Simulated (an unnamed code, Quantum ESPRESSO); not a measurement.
# Thickness dependence of 1T-CaF2, part 6 of 7

What does each added layer of 1T-CaF2 bring in screening, and what does it do to the gap?

Quantum ESPRESSO 7.5; plane-wave DFT, LDA, GBRV ultrasoft pseudopotentials; geometry by the unnamed code with PAW datasets.

So far. Step 13 (Electrostatic potential, 2 layers): The slope in the vacuum is 0.100 eV/Å for an applied 0.10 V/Å, as it should be. Step 14 (Band structure, 2 layers: no field): Along this path the valence top lies between K and Γ and the conduction bottom at Γ.

## 16. Relaxation with the unnamed code, 3 layers

Level of this step: plane-wave DFT, PBE-D3(BJ), unnamed-code PAW (unnamed code).

System of this step: 1T-CaF2, 3 layers, AA stacking. The cell holds 9 atoms: 6 F and 3 Ca. Cell: a = 3.580 Å, b = 3.580 Å, c = 29.114 Å, α = 90.0°, β = 90.0°, γ = 120.0°. It derives from CaF2. Vacuum lies along c.

The input, input.yaml:

```yaml
crystal:
  lattice:
    - [3.58, 0.0, 0.0]
    - [-1.79, 3.1003709455, 0.0]
    - [0.0, 0.0, 29.1138356885]
  atoms:
    - { symbol: F, position: [0.6666666667, 0.3333333333, 0.2919574078] }
    - { symbol: Ca, position: [0.0, 0.0, 0.3235222152] }
    - { symbol: F, position: [0.3333333333, 0.6666666667, 0.3550870225] }
    - { symbol: F, position: [0.6666666667, 0.3333333333, 0.4684351926] }
    - { symbol: Ca, position: [0.0, 0.0, 0.5] }
    - { symbol: F, position: [0.3333333333, 0.6666666667, 0.5315648074] }
    - { symbol: F, position: [0.6666666667, 0.3333333333, 0.6449129775] }
    - { symbol: Ca, position: [0.0, 0.0, 0.6764777848] }
    - { symbol: F, position: [0.3333333333, 0.6666666667, 0.7080425922] }
kpoints:
  mp_grid: { grid: [12, 12, 1] }
hamiltonian:
  xc: pbe
  dispersion: d3bj
scf:
  occupations: { method: fermi_dirac, width: 0.05 }
  convergence: { dr2_threshold: 1.0e-08 }
efield:
  axis: 3
  dipole_correction: true
  ramp_position: 0.97
  ramp_width: 0.04
relax:
  f_tol: 0.01
  cell: { fix: [c, alpha, beta] }
output:
  write_potential: true
  write_density: true
  volumetric_format: npy
```

Command:

```
$ dft run input.yaml --threads 4 --pin off --max-ram 8192MiB --backend cpu --events-out ev --progress --plain --runs-dir out
```

Numbers of over 12 decimals in the logs are rounded to 6 here.

The program printed:

```text
[...]
Crystal: 9 atoms, lattice volume = 323.144 Å³
Basis set: ecut = 420 eV, 6175 PW (Γ), exchange–correlation on 48×48×400 points (8 copies of the dense FFT grid, shifted against one another)
Bands: 45, of which v1, the nominal top of the filled ones, is band 36 counted from 1 (35 counted from 0)
Symmetry: 6 space group operations
k-points: 19 of 144 (time reversal used)
[...]
SCF iter   1: F=—  HF=-10319.025944 eV  |F-HF|=—  |Δ(HF+E_count)|=         —  Δρ=9.73e-4  dr2=4.99e-3  ethr=1.77e-3  p=0.000 e·Å  D=7.28e-5 V/Å  ΔV_dip=-0.00 eV  dr2_dipole=9.13e-8  V_vac-E_F(+/−)=5.12/5.12 eV  ⟨swp⟩=15.4  Hψ=5597  notcnv=0  defer=6
[...]
SCF iter   8: F=-10319.026684 eV  HF=-10319.026684 eV  |F-HF|=2.18e-9  |Δ(HF+E_count)|=   3.64e-9  Δρ=1.18e-6  dr2=3.02e-9  ethr=1.39e-11  p=0.000 e·Å  D=8.19e-7 V/Å  ΔV_dip=-0.00 eV  dr2_dipole=9.69e-13  V_vac-E_F(+/−)=5.20/5.20 eV  ⟨swp⟩=8.4  Hψ=5231  notcnv=0
SCF 1 converged in 8 iterations: F = -10319.026684 eV  dr2 = 3.02e-9
[...]
relax step   1: F+E_penalty+E_count = -10319.02668358 eV  Δ(F+E_penalty+E_count) = +0.000e0 eV  max|allowed force component| = 3.292e-1 eV/Å  Δτ_max = 0.0000 Å  P = +0.835 GPa  Ω = 323.144 Å³  fix = [c, alpha, beta]  reactions: c +0.526 GPa  (8 SCF iters, accepted)
Crystal: 9 atoms, lattice volume = 321.351 Å³
[...]
SCF iter   8: F=-10319.093593 eV  HF=-10319.093593 eV  |F-HF|=1.17e-8  |Δ(HF+E_count)|=   3.23e-7  Δρ=2.29e-6  dr2=6.90e-9  ethr=1.39e-11  p=0.000 e·Å  D=1.08e-6 V/Å  ΔV_dip=-0.00 eV  dr2_dipole=8.47e-14  V_vac-E_F(+/−)=5.39/5.39 eV  ⟨swp⟩=7.0  Hψ=5878  notcnv=0
SCF 2 converged in 8 iterations: F = -10319.093593 eV  dr2 = 6.90e-9
relax step   2: F+E_penalty+E_count = -10319.09359286 eV  Δ(F+E_penalty+E_count) = -6.691e-2 eV  max|allowed force component| = 6.356e-2 eV/Å  Δτ_max = 0.1911 Å  P = -0.027 GPa  Ω = 321.351 Å³  energy of the carried Pulay correction = +2.433e-3 eV  fix = [c, alpha, beta]  reactions: c -0.460 GPa  (8 SCF iters, accepted)
Crystal: 9 atoms, lattice volume = 323.498 Å³
[...]
SCF iter   9: F=-10319.118233 eV  HF=-10319.118233 eV  |F-HF|=1.36e-10  |Δ(HF+E_count)|=   1.79e-8  Δρ=6.52e-7  dr2=7.99e-10  ethr=1.39e-11  p=0.000 e·Å  D=1.18e-6 V/Å  ΔV_dip=-0.00 eV  dr2_dipole=3.28e-15  V_vac-E_F(+/−)=5.36/5.36 eV  ⟨swp⟩=8.0  Hψ=5143  notcnv=0
SCF 3 converged in 9 iterations: F = -10319.118233 eV  dr2 = 7.99e-10
relax step   3: F+E_penalty+E_count = -10319.11823338 eV  Δ(F+E_penalty+E_count) = -2.464e-2 eV  max|allowed force component| = 5.963e-2 eV/Å  Δτ_max = 0.1949 Å  P = -0.176 GPa  Ω = 323.498 Å³  energy of the carried Pulay correction = -4.783e-4 eV  fix = [c, alpha, beta]  reactions: c -0.429 GPa  (9 SCF iters, accepted)
[...]
relax step   4: F+E_penalty+E_count = -10319.14004612 eV  Δ(F+E_penalty+E_count) = -2.181e-2 eV  max|allowed force component| = 2.726e-2 eV/Å  Δτ_max = 0.1949 Å  P = -0.136 GPa  Ω = 324.269 Å³  energy of the carried Pulay correction = -1.519e-3 eV  fix = [c, alpha, beta]  reactions: c -0.284 GPa  (9 SCF iters, accepted)
[...]
relax step   5: F+E_penalty+E_count = -10319.15521261 eV  Δ(F+E_penalty+E_count) = -1.517e-2 eV  max|allowed force component| = 1.557e-2 eV/Å  Δτ_max = 0.1926 Å  P = -0.061 GPa  Ω = 324.147 Å³  energy of the carried Pulay correction = -1.354e-3 eV  fix = [c, alpha, beta]  reactions: c -0.145 GPa  (9 SCF iters, accepted)
[...]
relax step   6: F+E_penalty+E_count = -10319.15664225 eV  Δ(F+E_penalty+E_count) = -1.430e-3 eV  max|allowed force component| = 8.619e-3 eV/Å  Δτ_max = 0.1593 Å  P = +0.035 GPa  Ω = 324.233 Å³  energy of the carried Pulay correction = -1.471e-3 eV  fix = [c, alpha, beta]  reactions: c +0.042 GPa  (8 SCF iters, accepted)
[...]
relax step   7: F+E_penalty+E_count = -10319.15744542 eV  Δ(F+E_penalty+E_count) = -8.032e-4 eV  max|allowed force component| = 3.541e-3 eV/Å  Δτ_max = 0.0652 Å  P = +0.003 GPa  Ω = 324.331 Å³  energy of the carried Pulay correction = -1.604e-3 eV  fix = [c, alpha, beta]  reactions: c -0.020 GPa  (8 SCF iters, accepted)
[...]
SCF iter   6: F=-10319.158976 eV  HF=-10319.158976 eV  |F-HF|=1.82e-12  |Δ(HF+E_count)|=   3.39e-8  Δρ=9.06e-8  dr2=1.85e-11  ethr=1.00e-12  p=0.000 e·Å  D=9.68e-7 V/Å  ΔV_dip=-0.00 eV  dr2_dipole=1.26e-16  V_vac-E_F(+/−)=5.24/5.24 eV  ⟨swp⟩=5.8  Hψ=4312  notcnv=0
the search or the solves at the SCF's close seem to have found levels that the self-consistency loop had missed (the run counts 1). By its estimate they hold under 1e-12 electrons; where the run keeps them, the occupations were computed again with them
SCF 8 converged in 6 iterations: F = -10319.158976 eV  dr2 = 1.85e-11
relax step   8: F+E_penalty+E_count = -10319.15897589 eV  Δ(F+E_penalty+E_count) = -1.530e-3 eV  max|allowed force component| = 3.542e-3 eV/Å  Δτ_max = 0.0000 Å  P = +0.017 GPa  Ω = 324.331 Å³  fix = [c, alpha, beta]  reactions: c -0.005 GPa  stress off target by 2.76e-2 GPa on what of the cell is left free  SCF on the basis re-selected at this cell (its energy is not comparable with the rows above)  (6 SCF iters)
[...]
SCF converged after 6 iterations
[...]
Free energy (F): -10319.158976 eV
[...]
Internal energy: -10319.158976 eV  (E = F + TS)
E sigma→0 (E₀):  -10319.158976 eV
Fermi energy:    -0.734472 eV
Dipole field:    D = 0.000001 V/Å  (p = 0.000002 e·Å, saw-weighted, corrected)
Work function:   Φ+ = 5.2421 eV   Φ− = 5.2421 eV
[...]
--- Forces (eV/Å), atoms counted from 1 ---
  atom   1  F      0.00000000    -0.00000000    -0.00169155
  atom   2  Ca    -0.00000000     0.00000000     0.00093919
  atom   3  F     -0.00000000     0.00000000     0.00316969
  atom   4  F      0.00000000    -0.00000000    -0.00354234
  atom   5  Ca    -0.00000000     0.00000000     0.00000043
  atom   6  F      0.00000000     0.00000000     0.00354116
  atom   7  F      0.00000000    -0.00000000    -0.00316959
  atom   8  Ca     0.00000000    -0.00000000    -0.00093852
  atom   9  F     -0.00000000     0.00000000     0.00169163
  max |Σ_I F_I| component: 1.07e-7 eV/Å
--- Stress (GPa, compression-positive) ---
        0.027560       0.000000       0.000000
        0.000000       0.027560      -0.000000
        0.000000      -0.000000      -0.005444
  P = ⅓ Tr σ = 0.0166 GPa (0.166 kbar)
--- Band table (eV; the first three rows and the last of 19) ---
  k-point 0: bands = [... 32 lower, -4.5023, -4.4961, -4.4961, -4.2439, 2.5748, 2.9702, 3.5924, 4.2927, ... 5 higher]
  k-point 1: bands = [... 32 lower, -4.5514, -4.5133, -4.4216, -4.2342, 2.7237, 3.0996, 3.6867, 4.3394, ... 5 higher]
  k-point 2: bands = [... 32 lower, -4.5631, -4.5322, -4.3517, -4.2366, 3.1121, 3.4485, 3.9447, 4.4217, ... 5 higher]
  k-point 18: bands = [... 32 lower, -4.6109, -4.5584, -4.5109, -4.5109, 4.1154, 4.6119, 4.9187, 4.9187, ... 5 higher]
--- Relaxed structure (7 steps of the walk, 7 accepted, 1 SCFs on fresh bases) ---
[...]
cell:  # Å, volume = 324.3315 Å³
    - [3.586572, 0, 0]
    - [-1.793286, 3.106062, 0]
    - [0, 0, 29.1138356885]
  atoms:
    - { symbol: F, position: [0.666667, 0.333333, 0.317452] }
    - { symbol: Ca, position: [0, 0, 0.350599] }
    - { symbol: F, position: [0.333333, 0.666667, 0.383657] }
    - { symbol: F, position: [0.666667, 0.333333, 0.466957] }
    - { symbol: Ca, position: [0, 0, 0.500000] }
    - { symbol: F, position: [0.333333, 0.666667, 0.533043] }
    - { symbol: F, position: [0.666667, 0.333333, 0.616343] }
    - { symbol: Ca, position: [0, 0, 0.649401] }
    - { symbol: F, position: [0.333333, 0.666667, 0.682548] }
```

It took 52 s on 4 threads of Arm Neoverse V1, shared host; peak memory 0.74 GiB; 3.4 min of CPU time.

Step by step:

| step | energy less that of the first step (eV) | largest force component (eV/Å) | pressure (GPa) | volume (Å³) |
| --- | --- | --- | --- | --- |
| 1 | 0.0000 | 0.3292 | 0.84 | 323.14 |
| 2 | -0.0669 | 0.0636 | -0.03 | 321.35 |
| 3 | -0.0915 | 0.0596 | -0.18 | 323.50 |
| 4 | -0.1134 | 0.0273 | -0.14 | 324.27 |
| 5 | -0.1285 | 0.0156 | -0.06 | 324.15 |
| 6 | -0.1300 | 0.0086 | 0.04 | 324.23 |
| 7 | -0.1308 | 0.0035 | 0.00 | 324.33 |
| 8* | -0.1323 | 0.0035 | 0.02 | 324.33 |

Relaxation steps marked * repeat the geometry before them on a plane-wave basis chosen anew for their cell, so energy and pressure can jump there.

Forces are held to the 6 operations that the run works with; a distortion that breaks them can't arise in this run.

| cell as run | before | after | change |
| --- | --- | --- | --- |
| a (Å) | 3.580 | 3.587 | +0.2 % |
| b (Å) | 3.580 | 3.587 | +0.2 % |

The atoms that moved most (Å, along periodic axes as changes of fractional coordinates times the final cell, across vacuum about the mean position):

| atom | dx | dy | dz | length |
| --- | --- | --- | --- | --- |
| F7 | 0.000 | 0.000 | -0.832 | 0.832 |
| F3 | 0.000 | 0.000 | 0.832 | 0.832 |
| Ca8 | 0.000 | 0.000 | -0.788 | 0.788 |
| Ca2 | 0.000 | 0.000 | 0.788 | 0.788 |
| F9 | 0.000 | 0.000 | -0.742 | 0.742 |
| F1 | 0.000 | 0.000 | 0.742 | 0.742 |
| F6 | 0.000 | 0.000 | 0.043 | 0.043 |
| F4 | 0.000 | 0.000 | -0.043 | 0.043 |

Read from the output:

| Quantity | Value |
| --- | --- |
| free energy | -10319.1590 eV |
| Fermi energy | -0.7345 eV |
| gap by band count | 6.807 eV |
| dipole along the normal | 1.71e-6 e·Å |
| vacuum level at the upper face over a Fermi level inside the gap | 5.242 eV |
| vacuum level at the lower face over a Fermi level inside the gap | 5.242 eV |

## 17. Ground state, 3 layers: no field

Level of this step: plane-wave DFT, LDA, GBRV ultrasoft pseudopotentials (Quantum ESPRESSO 7.5).

The input, n3.f0.in:

```
&control
  prefix = 'n3.f0'
  outdir = './out'
  pseudo_dir = './pseudo'
  calculation = 'scf'
  tprnfor = .true.
  tefield = .true.
  dipfield = .true.
/
&system
  ibrav = 0
  nat = 9
  ntyp = 2
  ecutwfc = 40
  ecutrho = 200
  occupations = 'smearing'
  smearing = 'fd'
  degauss = 0.004
  edir = 3
  emaxpos = 0.97
  eopreg = 0.04
  eamp = 0.0
  nbnd = 40
/
&electrons
  conv_thr = 1e-09
  mixing_beta = 0.4
  electron_maxstep = 120
  mixing_mode = 'plain'
/
ATOMIC_SPECIES
  F   18.9984  f_lda_v1.4.uspp.F.UPF
  Ca  40.0780  ca_lda_v1.uspp.F.UPF
CELL_PARAMETERS angstrom
  3.58657183642591 -0.00000000000000 0.00000000000000
  -1.79328591821295 3.10606232284264 -0.00000000000000
  0.00000000000000 -0.00000000000000 29.11383568850000
ATOMIC_POSITIONS crystal
  F   0.666666666667 0.333333333333 0.317451502144
  Ca  0.000000000000 0.000000000000 0.350598931908
  F   0.333333333333 0.666666666667 0.383657267175
  F   0.666666666667 0.333333333333 0.466956710915
  Ca  0.000000000000 -0.000000000000 0.500000029178
  F   0.333333333333 0.666666666667 0.533043361558
  F   0.666666666667 0.333333333333 0.616342702860
  Ca  0.000000000000 -0.000000000000 0.649401027380
  F   0.333333333333 0.666666666667 0.682548466882
K_POINTS automatic
  12 12 1 0 0 0
```

Command:

```
$ OMP_NUM_THREADS=1 mpirun -n 4 pw.x -nk 4 -in n3.f0.in > n3.f0.out
```

The program printed:

```text
[banner, memory and clock lines left out]
Program PWSCF v.7.5 starts
[...]
number of electrons       =        72.00
     number of Kohn-Sham states=           40
     kinetic-energy cutoff     =      40.0000  Ry
     charge density cutoff     =     200.0000  Ry
[...]
number of k points=    74  Fermi-Dirac smearing, width (Ry)=  0.0040
[...]
Dense  grid:   104635 G-vectors     FFT dimensions: (  32,  32, 250)
[...]
negative rho (up, down):  3.972E-04 0.000E+00
[...]
Starting wfcs are   54 randomized atomic wfcs
[...]
negative rho (up, down):  4.521E-05 0.000E+00
[...]
estimated scf accuracy    <       1.15477211 Ry
[...]
negative rho (up, down):  1.334E-05 0.000E+00
[...]
estimated scf accuracy    <       0.09264052 Ry
[...]
negative rho (up, down):  1.695E-04 0.000E+00
[...]
estimated scf accuracy    <       0.02536506 Ry
[...]
negative rho (up, down):  2.213E-04 0.000E+00
[...]
estimated scf accuracy    <       0.00827242 Ry
[...]
negative rho (up, down):  2.749E-04 0.000E+00
[...]
estimated scf accuracy    <       0.00048207 Ry
[...]
negative rho (up, down):  3.031E-04 0.000E+00
[...]
estimated scf accuracy    <       0.00045314 Ry
[...]
negative rho (up, down):  3.200E-04 0.000E+00
[...]
estimated scf accuracy    <       0.00000820 Ry
[...]
negative rho (up, down):  3.297E-04 0.000E+00
[...]
estimated scf accuracy    <       0.00000028 Ry
[...]
negative rho (up, down):  3.355E-04 0.000E+00
[...]
estimated scf accuracy    <       0.00000061 Ry
[...]
negative rho (up, down):  3.389E-04 0.000E+00
[...]
estimated scf accuracy    <       0.00000002 Ry
[...]
negative rho (up, down):  3.410E-04 0.000E+00
[...]
estimated scf accuracy    <          3.9E-09 Ry
[...]
negative rho (up, down):  3.422E-04 0.000E+00
[...]
Total length         52.8165 bohr
[...]
estimated scf accuracy    <          1.4E-09 Ry
[...]
negative rho (up, down):  3.441E-04 0.000E+00
[...]
Computed dipole along edir(3) :
        Dipole                0.0000 Ry au,          0.0000 Debye
        Dipole field          0.0000 Ry au,
        Potential amp.       -0.0000 Ry
        Total length         52.8165 bohr
[...]
the Fermi energy is    -0.7750 ev
!    total energy              =    -517.62683625 Ry
     estimated scf accuracy    <          2.0E-11 Ry
     smearing contrib. (-TS)   =       0.00000000 Ry
     internal energy E=F+TS    =    -517.62683625 Ry
[...]
one-electron contribution =   -5080.63170229 Ry
     hartree contribution      =    2556.44823308 Ry
     xc contribution           =     -90.51398244 Ry
     ewald contribution        =    2097.07061540 Ry
     electric field correction =       0.00000000 Ry
     convergence has been achieved in  13 iterations
     negative rho (up, down):  3.441E-04 0.000E+00
[...]
Total force =     0.040079     Total SCF correction =     0.000002
[...]
```

Read from the output:

```
free energy                          : -7042.6719 eV
Fermi energy                         : -0.775 eV
dipole along the normal              : 0 e·Å
valence top, on the run's zero       : -4.600 eV
conduction bottom, on the run's zero : 1.927 eV
gap by band count                    : 6.528 eV
```

## 18. Potential by pp.x, 3 layers

The input, n3.f0.pot.in:

```
&inputpp
  prefix = 'n3.f0'
  outdir = './out'
  filplot = 'n3.f0.pot.dat'
  plot_num = 11
/
```

Command:

```
$ OMP_NUM_THREADS=1 mpirun -n 4 pp.x -in n3.f0.pot.in > n3.f0.pot.out
```

Read from the output:

```
slope of the potential above                                          : 1.39e-5 eV/Å
upper vacuum line continued to the top atoms, over the valence top    : 9.106 eV
slope of the potential below                                          : -6.80e-6 eV/Å
lower vacuum line continued to the bottom atoms, over the valence top : 9.106 eV
vacuum level at the upper face over the valence top of the mesh       : 9.106 eV
vacuum level at the lower face over the valence top of the mesh       : 9.106 eV
```

## 19. SCF with pw.x, 3 layers: field 0.1 V/Å

n3.f1.in, as its differences from the input of step 17:

```diff
@@ -1,3 +1,3 @@
 &control
-  prefix = 'n3.f0'
+  prefix = 'n3.f1'
   outdir = './out'
@@ -21,3 +21,3 @@
   eopreg = 0.04
-  eamp = 0.0
+  eamp = 0.00194469
   nbnd = 40
@@ -29,2 +29,3 @@
   mixing_mode = 'plain'
+  startingpot = 'file'
 /
```

Command:

```
$ cp -r out/n3.f0.save out/n3.f1.save
$ OMP_NUM_THREADS=1 mpirun -n 4 pw.x -nk 4 -in n3.f1.in > n3.f1.out
```

The program printed:

```text
[banner, memory and clock lines left out]
Program PWSCF v.7.5 starts
[...]
number of electrons       =        72.00
     number of Kohn-Sham states=           40
     kinetic-energy cutoff     =      40.0000  Ry
     charge density cutoff     =     200.0000  Ry
[...]
number of k points=    74  Fermi-Dirac smearing, width (Ry)=  0.0040
[...]
Dense  grid:   104635 G-vectors     FFT dimensions: (  32,  32, 250)
[...]
The initial density is read from file :
[...]
negative rho (up, down):  3.441E-04 0.000E+00
[...]
Starting wfcs are   54 randomized atomic wfcs
[...]
negative rho (up, down):  3.440E-04 0.000E+00
[...]
estimated scf accuracy    <       0.00049011 Ry
[...]
negative rho (up, down):  3.440E-04 0.000E+00
[...]
estimated scf accuracy    <       0.00002576 Ry
[...]
negative rho (up, down):  3.440E-04 0.000E+00
[...]
estimated scf accuracy    <       0.00000148 Ry
[...]
negative rho (up, down):  3.440E-04 0.000E+00
[...]
estimated scf accuracy    <       0.00000020 Ry
[...]
negative rho (up, down):  3.440E-04 0.000E+00
[...]
estimated scf accuracy    <       0.00000001 Ry
[...]
negative rho (up, down):  3.440E-04 0.000E+00
[...]
estimated scf accuracy    <          2.8E-09 Ry
[...]
negative rho (up, down):  3.440E-04 0.000E+00
[...]
estimated scf accuracy    <          1.3E-09 Ry
[...]
negative rho (up, down):  3.440E-04 0.000E+00
[...]
Computed dipole along edir(3) :
        Dipole                0.0730 Ry au,          0.1855 Debye
        Dipole field          0.0004 Ry au,
        E field amplitude [Ha a.u.]:  1.9447E-03
        Potential amp.        0.1612 Ry
        Total length         52.8165 bohr
[...]
the Fermi energy is    -0.9084 ev
!    total energy              =    -517.62697818 Ry
     estimated scf accuracy    <          8.6E-11 Ry
     smearing contrib. (-TS)   =       0.00000000 Ry
     internal energy E=F+TS    =    -517.62697818 Ry
[...]
one-electron contribution =   -5080.63069920 Ry
     hartree contribution      =    2556.44727460 Ry
     xc contribution           =     -90.51391571 Ry
     ewald contribution        =    2097.07061540 Ry
     electric field correction =      -0.00025326 Ry
     convergence has been achieved in   8 iterations
     negative rho (up, down):  3.440E-04 0.000E+00
[...]
Total force =     0.040792     Total SCF correction =     0.000015
[...]
```

Read from the output:

```
free energy                          : -7042.6738 eV
Fermi energy                         : -0.9084 eV
dipole along the normal              : 0.03862 e·Å
valence top, on the run's zero       : -4.458 eV
conduction bottom, on the run's zero : 1.894 eV
gap by band count                    : 6.352 eV
```

## 20. Potential by pp.x, 3 layers

The input, n3.f1.pot.in:

```
&inputpp
  prefix = 'n3.f1'
  outdir = './out'
  filplot = 'n3.f1.pot.dat'
  plot_num = 11
/
```

Command:

```
$ OMP_NUM_THREADS=1 mpirun -n 4 pp.x -in n3.f1.pot.in > n3.f1.pot.out
```

This step gave:

| Quantity | Value |
| --- | --- |
| slope of the potential above | 0.1000 eV/Å |
| upper vacuum line continued to the top atoms, over the valence top | 9.204 eV |
| slope of the potential below | 0.09999 eV/Å |
| lower vacuum line continued to the bottom atoms, over the valence top | 8.768 eV |

The slope in the vacuum is 0.100 eV/Å for an applied 0.10 V/Å, as it should be.

(Continued in part 7 of 7.)

[Logs are printed without paths, hosts, clocks, repeated set-up lines and the standing remarks that a program may print on its own settings, such as how far it seeks lower states.]

[Hosts, paths, dates, database ids (printed as entryN), source tags and the programs' standing remarks are cut or masked in the printed files.]

[Maps of the electrostatic potential energy from the unnamed code leave out the sawtooth potential of an applied field or a dipole correction, so their vacuum need not be flat; planar profiles and work functions include it.]
